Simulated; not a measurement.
**A ladder of settings on twisted Ti3C2O2 MXene bilayer, 38.21° (98 atoms)**

Aim: see how far forces and energy of twisted Ti3C2O2 MXene bilayer, 38.21° (98 atoms) move when the settings change, and what each change costs. A setting counts as converged where the r.m.s. difference of forces stays under 1 % of the r.m.s. force.

Main program and level: unnamed code; Kohn-Sham DFT, PBE+D3(BJ), PAW (set soft_2), plane waves.

### Step 1. Set-up

The cell holds 98 atoms: 42 Ti, 28 C and 28 O. Cell: a = 8.043 Å, b = 8.043 Å, c = 30.600 Å, α = 90.0°, β = 90.0°, γ = 120.0°. It derives from Ti3C2O2 (Ti3C2O2 MXene). Ti3C2O2 MXene (a = 3.04 Å) under Ti3C2O2 MXene (a = 3.04 Å), bilayer, commensurate cell of 7 unit cells a layer, twist 38.21 deg; facing planes 2.8 Å apart; 14 Å of vacuum; layers as built, displaced by a Gaussian of 0.01 Å. Regions: layer 1, 49 atoms (21 Ti, 14 C and 14 O); layer 2, 49 atoms (21 Ti, 14 C and 14 O). Vacuum lies along c.

Limits known from the start: Beside vacuum, support functions can miss their usual error bounds without a warning. The main run has no spin polarisation, so moments on Ti can't form in it, and no Hubbard term.

### Step 2. Plane-wave single point

This run is the reference for what follows, at a cutoff of 420 eV.

File input.yaml:

```yaml
crystal:
  lattice:
    - [8.0431, 0.0, 0.0]
    - [-4.02155, 6.96553, 0.0]
    - [0.0, 0.0, 30.6]
  atoms:
    - { symbol: Ti, position: [0.0008, 0.00038, 0.34156] }
    - { symbol: C, position: [0.18897, 0.23984, 0.38295] }
    - { symbol: C, position: [0.2382, 0.04744, 0.30037] }
    - { symbol: Ti, position: [0.23894, 0.04637, 0.42457] }
    - { symbol: Ti, position: [0.18834, 0.23883, 0.25786] }
    - { symbol: O, position: [0.00104, 2.0e-05, 0.45441] }
    - { symbol: O, position: [0.00016, 4.0e-05, 0.2286] }
    - { symbol: Ti, position: [0.14318, 0.42829, 0.34197] }
    - { symbol: C, position: [0.33454, 0.6657, 0.38233] }
    - { symbol: C, position: [0.38019, 0.47359, 0.29998] }
    - { symbol: Ti, position: [0.37985, 0.47633, 0.42485] }
    - { symbol: Ti, position: [0.33204, 0.66284, 0.25812] }
    - { symbol: O, position: [0.14217, 0.42798, 0.45432] }
    - { symbol: O, position: [0.14232, 0.42652, 0.22842] }
    - { symbol: Ti, position: [0.28335, 0.85671, 0.34167] }
    - { symbol: C, position: [0.47747, 0.09506, 0.38272] }
    - { symbol: C, position: [0.52635, 0.90657, 0.29971] }
    - { symbol: Ti, position: [0.52332, 0.90535, 0.4248] }
    - { symbol: Ti, position: [0.47465, 0.0937, 0.25787] }
    - { symbol: O, position: [0.28586, 0.85694, 0.45448] }
    - { symbol: O, position: [0.28855, 0.85816, 0.22875] }
    - { symbol: Ti, position: [0.42804, 0.2872, 0.34158] }
    - { symbol: C, position: [0.61804, 0.52655, 0.38302] }
    - { symbol: C, position: [0.66774, 0.33406, 0.30123] }
    - { symbol: Ti, position: [0.66555, 0.33273, 0.4245] }
    - { symbol: Ti, position: [0.61825, 0.52369, 0.2585] }
    - { symbol: O, position: [0.4274, 0.28497, 0.45451] }
    - { symbol: O, position: [0.42859, 0.28605, 0.22866] }
    - { symbol: Ti, position: [0.57015, 0.71202, 0.3414] }
    - { symbol: C, position: [0.76029, 0.95271, 0.38287] }
    - { symbol: C, position: [0.80905, 0.76098, 0.30015] }
    - { symbol: Ti, position: [0.80925, 0.76148, 0.42493] }
    - { symbol: Ti, position: [0.76072, 0.95132, 0.25852] }
    - { symbol: O, position: [0.57208, 0.71414, 0.45431] }
    - { symbol: O, position: [0.57419, 0.7152, 0.22907] }
    - { symbol: Ti, position: [0.71393, 0.14137, 0.34107] }
    - { symbol: C, position: [0.90477, 0.38007, 0.38269] }
    - { symbol: C, position: [0.95228, 0.189, 0.29964] }
    - { symbol: Ti, position: [0.95178, 0.19082, 0.42516] }
    - { symbol: Ti, position: [0.9061, 0.38189, 0.25846] }
    - { symbol: O, position: [0.71356, 0.14169, 0.45424] }
    - { symbol: O, position: [0.71226, 0.14296, 0.2293] }
    - { symbol: Ti, position: [0.85829, 0.57328, 0.34177] }
    - { symbol: C, position: [0.04736, 0.80893, 0.38305] }
    - { symbol: C, position: [0.09526, 0.61965, 0.30003] }
    - { symbol: Ti, position: [0.09456, 0.6184, 0.42503] }
    - { symbol: Ti, position: [0.04755, 0.80989, 0.258] }
    - { symbol: O, position: [0.85617, 0.56919, 0.45435] }
    - { symbol: O, position: [0.85751, 0.57071, 0.22842] }
    - { symbol: Ti, position: [0.85612, 0.2866, 0.65833] }
    - { symbol: C, position: [0.62054, 0.09764, 0.70046] }
    - { symbol: C, position: [0.66567, 0.33286, 0.61666] }
    - { symbol: Ti, position: [0.66629, 0.33206, 0.74251] }
    - { symbol: Ti, position: [0.61651, 0.09217, 0.57485] }
    - { symbol: O, position: [0.85588, 0.2847, 0.77024] }
    - { symbol: O, position: [0.8581, 0.28797, 0.54584] }
    - { symbol: Ti, position: [0.71489, 0.57192, 0.65898] }
    - { symbol: C, position: [0.4755, 0.38053, 0.70019] }
    - { symbol: C, position: [0.52316, 0.6192, 0.61674] }
    - { symbol: Ti, position: [0.52341, 0.6198, 0.74218] }
    - { symbol: Ti, position: [0.47664, 0.38081, 0.5752] }
    - { symbol: O, position: [0.71371, 0.56965, 0.77157] }
    - { symbol: O, position: [0.71283, 0.5696, 0.54536] }
    - { symbol: Ti, position: [0.4293, 0.14342, 0.65806] }
    - { symbol: C, position: [0.19286, 0.95418, 0.69969] }
    - { symbol: C, position: [0.23627, 0.18875, 0.61712] }
    - { symbol: Ti, position: [0.23799, 0.18888, 0.74105] }
    - { symbol: Ti, position: [0.18853, 0.95151, 0.57508] }
    - { symbol: O, position: [0.42866, 0.14393, 0.77137] }
    - { symbol: O, position: [0.43059, 0.14341, 0.54606] }
    - { symbol: Ti, position: [0.5694, 0.85511, 0.65801] }
    - { symbol: C, position: [0.33401, 0.66836, 0.69985] }
    - { symbol: C, position: [0.37724, 0.90512, 0.61787] }
    - { symbol: Ti, position: [0.38113, 0.90347, 0.74155] }
    - { symbol: Ti, position: [0.3348, 0.66824, 0.57527] }
    - { symbol: O, position: [0.57178, 0.85568, 0.77126] }
    - { symbol: O, position: [0.57227, 0.85766, 0.54653] }
    - { symbol: Ti, position: [0.28497, 0.42956, 0.65865] }
    [... 14 atom lines left out ...]
    - { symbol: C, position: [0.90426, 0.52218, 0.69982] }
    - { symbol: C, position: [0.95162, 0.76277, 0.61691] }
    - { symbol: Ti, position: [0.95278, 0.76412, 0.74103] }
    - { symbol: Ti, position: [0.90578, 0.52408, 0.57502] }
    - { symbol: O, position: [0.14187, 0.71328, 0.77138] }
    - { symbol: O, position: [0.14151, 0.71305, 0.54577] }
kpoints:
  mp_grid: { grid: [2, 2, 1] }
hamiltonian:
  xc: pbe
  dispersion: d3bj
scf:
  occupations: { method: gaussian, width: 0.025 }
output:
  forces: true
  populations: true
  dos:
    method: { smearing: { sigma: 0.15 } }
    de: 0.1
    projected:
      site_lists:
        C: [C]
        O: [O]
        Ti: [Ti]
        layer_1: [0, 1, 2, 3, 4, 5, 6, 7, 8, 9, 10, 11, 12, 13, 14, 15, 16, 17, 18, 19, 20, 21, 22, 23, 24, 25, 26, 27, 28, 29, 30, 31, 32, 33, 34, 35, 36, 37, 38, 39, 40, 41, 42, 43, 44, 45, 46, 47, 48]
        layer_2: [49, 50, 51, 52, 53, 54, 55, 56, 57, 58, 59, 60, 61, 62, 63, 64, 65, 66, 67, 68, 69, 70, 71, 72, 73, 74, 75, 76, 77, 78, 79, 80, 81, 82, 83, 84, 85, 86, 87, 88, 89, 90, 91, 92, 93, 94, 95, 96, 97]
  eigenvalues: true
  write_density: true
  write_potential: true
  volumetric_format: npy
```

On the command line:

```sh
$ dft run input.yaml --threads 8 --pin off --max-ram 15872MiB --backend cpu --events-out ev --progress --plain --runs-dir out
```

Numbers of over 12 decimals in the logs are rounded to 6 here.

Log:

```text
Engine: dft, x86_64-unknown-linux-gnu
Pseudopotentials: kind: paw
Pseudopotential: Ti, paw, valence charge 12, recommended cutoff 420 eV (normal), Ti.paw
Pseudopotential: C, paw, valence charge 4, recommended cutoff 420 eV (normal), C.paw
Pseudopotential: O, paw, valence charge 6, recommended cutoff 420 eV (normal), O.paw
Functional definition: PBE
  parameter kappa = 0.804
  parameter beta = 0.066725
  exchange = pbe_x(kappa = kappa, mu = beta*pi^2/3)
  correlation = pbe_c(beta = beta)
Crystal: 98 atoms, lattice volume = 1714.348 Å³
Basis set: ecut = 420 eV, 33601 PW (Γ), exchange–correlation on 108×108×432 points (8 copies of the dense FFT grid, shifted against one another)
Bands: 490, of which v1, the nominal top of the filled ones, is band 392 counted from 1 (391 counted from 0)
Symmetry: 1 space group operations
Space group: P1 (ITA 1), of the structure as read, at distance tolerance 1.2e-4 Å
k-points: 4
Non-local potential: Ti, projectors of the file, l = 0: 3, l = 1: 2, l = 2: 3, l = 3: 1
Non-local potential: C, projectors of the file, l = 0: 2, l = 1: 2, l = 2: 1
Non-local potential: O, projectors of the file, l = 0: 2, l = 1: 2, l = 2: 1
PAW form: soft (Blöchl's): semilocal exchange-correlation on the pseudo side does not see the compensation charge
PAW one-centre angular grid: Ti, 590 points (default); XC on 64 Gauss nodes
PAW one-centre angular grid: C, 110 points (default); XC on 64 Gauss nodes
PAW one-centre angular grid: O, 110 points (default); XC on 64 Gauss nodes
Initial density: superposition of atomic densities (neutral atoms: chi_scale 0, normalization atom), corrected by the library's trained network
Initial wavefunctions: pseudopotential atomic-orbital guess
Functional: x = pbe(κ = 0.804, μ = 0.219515), c = pbe(β = 0.066725)
SCF iter   1: F=—  HF=-128027.066583 eV  |F-HF|=—  |Δ(HF+E_count)|=         —  Δρ=6.47e-3  dr2=3.31e0  ethr=1.77e-3  ⟨swp⟩=6.0  Hψ=7861  notcnv=0  defer=231
preconditioner: auto → LDOS  [insulator: Δε(μ)=0.424 eV  Ē_g=8.179 eV  σ=0.025 eV  W_gap=0.50  n_scr=352 (ndim 8)  ℏωp=19.0 eV  f_vac=0.401  D(μ)=61.35/eV (n_scr^D=486)  ε∞_Penn≈6.4  β→1.0]
SCF iter   2: F=—  HF=-128026.850441 eV  |F-HF|=—  |Δ(HF+E_count)|=   2.16e-1  Δρ=4.52e-3  dr2=7.64e-1  ethr=4.23e-4  ⟨swp⟩=2.0  Hψ=2298  notcnv=0  defer=348
SCF iter   3: F=—  HF=-128026.828921 eV  |F-HF|=—  |Δ(HF+E_count)|=   2.15e-2  Δρ=3.26e-3  dr2=6.24e-1  ethr=9.74e-5  ⟨swp⟩=2.0  Hψ=2955  notcnv=0  defer=348
SCF iter   4: F=—  HF=-128026.784444 eV  |F-HF|=—  |Δ(HF+E_count)|=   4.45e-2  Δρ=1.67e-3  dr2=7.86e-2  ethr=7.96e-5  ⟨swp⟩=2.0  Hψ=2420  notcnv=0  defer=348
SCF iter   5: F=—  HF=-128026.778585 eV  |F-HF|=—  |Δ(HF+E_count)|=   5.86e-3  Δρ=4.18e-4  dr2=1.18e-2  ethr=1.00e-5  ⟨swp⟩=3.0  Hψ=2634  notcnv=0  defer=348
SCF iter   6: F=—  HF=-128026.778619 eV  |F-HF|=—  |Δ(HF+E_count)|=   3.38e-5  Δρ=1.68e-4  dr2=3.99e-3  ethr=1.51e-6  ⟨swp⟩=2.0  Hψ=2462  notcnv=0  defer=348
SCF iter   7: F=—  HF=-128026.778577 eV  |F-HF|=—  |Δ(HF+E_count)|=   4.26e-5  Δρ=9.86e-5  dr2=1.57e-3  ethr=5.09e-7  ⟨swp⟩=2.0  Hψ=1895  notcnv=0  defer=348
SCF iter   8: F=—  HF=-128026.778585 eV  |F-HF|=—  |Δ(HF+E_count)|=   8.45e-6  Δρ=6.55e-5  dr2=3.26e-4  ethr=2.00e-7  ⟨swp⟩=2.0  Hψ=1764  notcnv=0  defer=348
SCF iter   9: F=—  HF=-128026.778602 eV  |F-HF|=—  |Δ(HF+E_count)|=   1.70e-5  Δρ=2.99e-5  dr2=2.65e-5  ethr=4.16e-8  ⟨swp⟩=2.0  Hψ=2018  notcnv=0  defer=348
SCF iter  10: F=—  HF=-128026.780491 eV  |F-HF|=—  |Δ(HF+E_count)|=   1.89e-3  Δρ=1.39e-5  dr2=6.64e-6  ethr=3.39e-9  ⟨swp⟩=2.0  Hψ=3354  notcnv=0  defer=348
SCF iter  11: F=—  HF=-128026.780490 eV  |F-HF|=—  |Δ(HF+E_count)|=   1.70e-7  Δρ=4.57e-6  dr2=7.51e-7  ethr=8.47e-10  ⟨swp⟩=3.0  Hψ=3119  notcnv=0  defer=348
SCF iter  12: F=—  HF=-128026.780491 eV  |F-HF|=—  |Δ(HF+E_count)|=   5.85e-7  Δρ=2.76e-6  dr2=3.05e-7  ethr=9.58e-11  ⟨swp⟩=2.8  Hψ=3034  notcnv=0  defer=348
SCF iter  13: F=—  HF=-128026.780491 eV  |F-HF|=—  |Δ(HF+E_count)|=   1.11e-7  Δρ=1.40e-6  dr2=1.15e-7  ethr=3.88e-11  ⟨swp⟩=2.0  Hψ=2968  notcnv=0  defer=348
SCF iter  14: F=-128026.780491 eV  HF=-128026.780491 eV  |F-HF|=3.11e-8  |Δ(HF+E_count)|=   2.25e-7  Δρ=7.77e-7  dr2=3.49e-8  ethr=1.28e-11  ⟨swp⟩=19.5  Hψ=15746  notcnv=0
SCF 1 converged in 14 iterations: F = -128026.780491 eV  dr2 = 3.49e-8
  greatest PAW one-centre occupation: 0.999 electrons in one spin orbital (limit 2), on the Ti atom at site 52 (counted from 0), in its partial waves of l = 0
WARN: The output density's exchange-correlation potential varies sharply where the density is thin. Do not read a vacuum level from v_tot or v_xc, or from such a field of the output density. On a cell that repeats whose density bears no net charge and no dipole along the vacuum's axis use v_es (v_loc + v_h of the components); [...]
SCF converged after 14 iterations
Free energy (F): -128026.780491 eV
Harris-Foulkes:  -128026.780491 eV  (|F-HF|=3.11e-8)
Internal energy: -128026.765444 eV  (E = F + TS)
E sigma→0 (E₀):  -128026.772968 eV
Entropy (-TS):   -0.015047 eV (-0.154 meV/atom)
Fermi energy:    5.101104 eV
--- Per-component energies (eV) ---
  E_band       = -11978.412520
  E_kinetic    = 18862.556080
  E_local      = -816062.715609  (includes V_loc(G=0)·N_el)
  E_nonlocal   = 2276.969755
  E_hartree    = 400348.228984
  E_xc         = -7573.201030
  E_vxc        = -9517.389965  (∫ρ·V_xc dr)
  E_paw        = -51118.121429  (= ΣΔE_a)
  E_vpaw       = -8234.360266  (= ΣTr[D̂ρ^β])
  E_aug_tail   = 0.075324  (compensation charges beyond the density's cutoff)
  E_ewald      = 325269.741624
  E_disp       = -30.299142  (pairwise vdW)
  E_smearing   = -0.015047  (= −TS)
  E_closure    = -0.000000  (closes the sum)
  Σ components = -128026.780491   (vs F -128026.780491, Δ=0.00e0)
--- Forces (eV/Å), atoms counted from 1 ---
  atom   1  Ti    -0.17791869    -0.01061869    -0.01254217
  atom   2  C      0.22165429    -0.19862385    -0.49599302
  atom   3  C     -0.08722874    -0.01499813     0.43420896
  atom   4  Ti    -0.16034192     0.20079725     0.31851071
  atom   5  Ti     0.32828933    -0.32147114    -0.04608491
  atom   6  O     -0.06059371    -0.03055645    -0.08512793
  atom   7  O      0.04483608    -0.04975560    -0.10800831
  atom   8  Ti    -0.15210026    -0.01836560    -0.20280044
  atom   9  C     -0.28900350     0.05655147    -0.17858076
  atom  10  C     -0.10615717     0.24903434     0.50489555
  atom  11  Ti     0.20754299    -0.02106923     0.26992466
  atom  12  Ti    -0.00931295     0.44932090    -0.01321829
  atom  13  O     -0.07683276     0.06627479     0.19144916
  atom  14  O     -0.04735900     0.18668112    -0.15969089
[...]
atom  97  O      0.02408800     0.11399929    -0.08524933
  atom  98  O      0.09217686     0.10297350    -0.17339003
  max |Σ_I F_I| component: 3.06e-4 eV/Å
--- Band table (eV) ---
  k-point 0: bands = ["-52.3349", "-52.3344", "-52.3326", "-52.3169", [... 474 levels ...], "7.8410", "7.8474", "7.9016", "7.9091", "7.9222", "7.9267", "7.9307", "7.9370", "7.9377", "7.9433", "7.9475", "7.9548"]
[...]
--- Löwdin populations: 98 sites ---
  site symbol       q [e]
     0     Ti     11.1424
     1      C      4.8466
     2      C      4.8496
[...]
97      O      6.6050
  spilling = 0.003375 (of n_electrons = 784.000000)
```

Run time: 44 s. Hardware: 8 threads of AMD EPYC 9R45 (Zen 5), shared host; peak memory 12 GiB; 5.4 min of CPU time.

The program notes that it cut back its work space to fit the memory limit and the exchange-correlation potential is rough where the density is thin.

The run gave:

```
free energy                                   : -128026.7805 eV
free energy per atom                          : -1306.3957 eV/atom
SCF cycles                                    : 14
r.m.s. force component                        : 0.2412 eV/Å
longest force                                 : 0.9474 eV/Å
Fermi energy                                  : 5.101 eV
levels partly filled by over 2 per cent       : 7
potential in mid-vacuum, over the Fermi level : 6.048 eV
potential 4.5 Å over the upper face           : 6.057 eV
potential 4.5 Å under the lower face          : 6.042 eV
spilling of the projection                    : 0.003375
```

The r.m.s. force component of 0.24 eV/Å sets the scale for the differences below.

### Step 3. Support functions low

The cell is solved in localised support functions.

This step: Kohn-Sham DFT, PBE+D3(BJ), PAW (set soft_2), localised support functions (low).

input.yaml, the sections that differ from step 2:

```yaml
scf:
  occupations: { method: gaussian, width: 0.025 }
  eigensolver: { kind: { support_functions: { accuracy: low } } }
  mixing: { beta: 0.2 }
  max_iter: 150
output:
  forces: true
# crystal, kpoints, hamiltonian: as in step 2
```

Log:

```text
Warning: scf.eigensolver.kind.support_functions: disabling space-group detection — the functions' gradient is summed over unrotated k-points, so no spatial operation reduces the k-mesh or symmetrises the density; time reversal is kept, so that k and −k are solved as one point where they differ and the mesh holds both, and exact exchange and, on two spinor components, a DFT+U term hold to it where the run has them: [...]
settings of this run that can trade accuracy for cost: scf.eigensolver.kind.support_functions; scf.eigensolver.kind.support_functions.accuracy: low [...]
[...]
Crystal: 98 atoms, lattice volume = 1714.348 Å³
Basis set: ecut = 420 eV, 33601 PW (Γ), exchange–correlation on 120×120×450 points (8 copies of the dense FFT grid, shifted against one another)
Bands: 471, of which v1, the nominal top of the filled ones, is band 392 counted from 1 (391 counted from 0)
Symmetry: 1 space group operations
k-points: 4
[...]
SCF iter   1: F=—  HF=-128136.898844 eV  |F-HF|=—  |Δ(HF+E_count)|=         —  Δρ=1.67e-1  dr2=5.99e2  ethr=1.00e-1
[...]
SCF iter  24: F=—  HF=-128027.149997 eV  |F-HF|=—  |Δ(HF+E_count)|=   5.41e-4  Δρ=4.57e-5  dr2=1.30e-3  ethr=3.14e-8  κ⁻¹=2.9e-7(r=7)
SCF iter  25: F=-128027.150462 eV  HF=-128027.150465 eV  |F-HF|=2.80e-6  |Δ(HF+E_count)|=   4.68e-4  Δρ=1.59e-5  dr2=7.72e-6  ethr=3.14e-8
SCF 1 converged in 25 iterations: F = -128027.165540 eV  dr2 = 7.72e-6
[...]
SCF converged after 25 iterations
Stability not checked: this state was not tested for a lower state beside it, because the mixer in use, unlike msr1, does not test its closes by its own steps (another_mixer; see scf.mixing.algorithm and scf.lower_state_search)
Free energy (F): -128027.165540 eV
[...]
Internal energy: -128027.150530 eV  (E = F + TS)
E sigma→0 (E₀):  -128027.158035 eV
Entropy (-TS):   -0.015010 eV (-0.153 meV/atom)
Fermi energy:    5.101870 eV
[...]
Σ components = -128027.165540   (vs F -128027.165540, Δ=0.00e0)
--- Forces (eV/Å), atoms counted from 1 ---
  atom   1  Ti    -0.17786259    -0.01086482    -0.01255160
  atom   2  C      0.22174070    -0.19864845    -0.49699079
  atom   3  C     -0.08729537    -0.01499911     0.43514674
  atom   4  Ti    -0.16061560     0.20059098     0.31599209
[...]
atom  98  O      0.09180873     0.10294823    -0.17292673
  max |Σ_I F_I| component: 4.43e-3 eV/Å
--- Band table (eV) ---
[...]
guard bands above this table: 68 of the run's 471 bands (output.publish_guard_bands: true publishes all)
[...]
```

Wall time 2 min (8 threads); peak memory 5.5 GiB; 15 min of CPU time.

The program notes that the band table was not solved further than the SCF left it and it switched symmetry off.

Keys that differ from the reference: support_functions.accuracy = "low", scf.max_iter = 150 and scf.mixing.beta = 0.2.

Forces differ from the reference by 0.87 meV/Å r.m.s., 0.36 % of their size, within a tolerance of 1 %; the energy by -3.9 meV/atom. It took 2 min and 25 cycles; the reference's time can't be set against it, since the two runs asked for unlike analyses.

(Part 1 of 3 ends here.)

[Logs are printed without paths, hosts, clocks, repeated set-up lines and the standing remarks that a program may print on its own settings, such as how far it seeks lower states.]

[Hosts, paths, dates, database ids (printed as entryN), source tags and the programs' standing remarks are cut or masked in the printed files.]
